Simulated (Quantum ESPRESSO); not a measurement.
# Dipole at the next field: honeycomb GeS, 2 layers, AA stacking

**Set-up.** Quantum ESPRESSO 7.5, RPBE, GBRV ultrasoft, PBE files; sawtooth field along the normal with dipole correction, ions clamped, threshold 1e-9 Ry; cell area 10.502 Å².

```
field (V/Å)  dipole (e Å a cell)
          0              0.08773
        0.1              0.13181
        0.2              0.17584
```

**Question.** What is the dipole at 0.3 V/Å, and what electrostatic thickness 4πα/A follows from the rows?

**Fit.** The slope is (0.17584 − (0.08773))/0.2 = 0.4405 e Å²/V, so 4πα/A = 180.95 × 0.4405/10.502 = 7.59 Å. Linear response gives p = 0.08773 + 0.4405 × (0.3) = 0.21989 e Å; a parabola through the three rows gives 0.21982.

What the calculation gave: p = 0.21973 e Å. The line misses by 0.1 % of the induced dipole and the parabola by 0.1 %. The response is linear over this range.

Caveats: Electrons alone respond; local and semilocal functionals tend to overscreen.

Measured cost of this study's runs, whether or not they are used above (Quantum ESPRESSO's pw.x, SCF, RPBE, GeS, 4 atoms, k-mesh 12×12×1, cutoff 40 Ry): 4 runs, 72 s to 1.8 min each, on 4 MPI ranks of Arm Neoverse V1, shared host.

[Logs are printed without paths, hosts, clocks, repeated set-up lines and the standing remarks that a program may print on its own settings, such as how far it seeks lower states.]
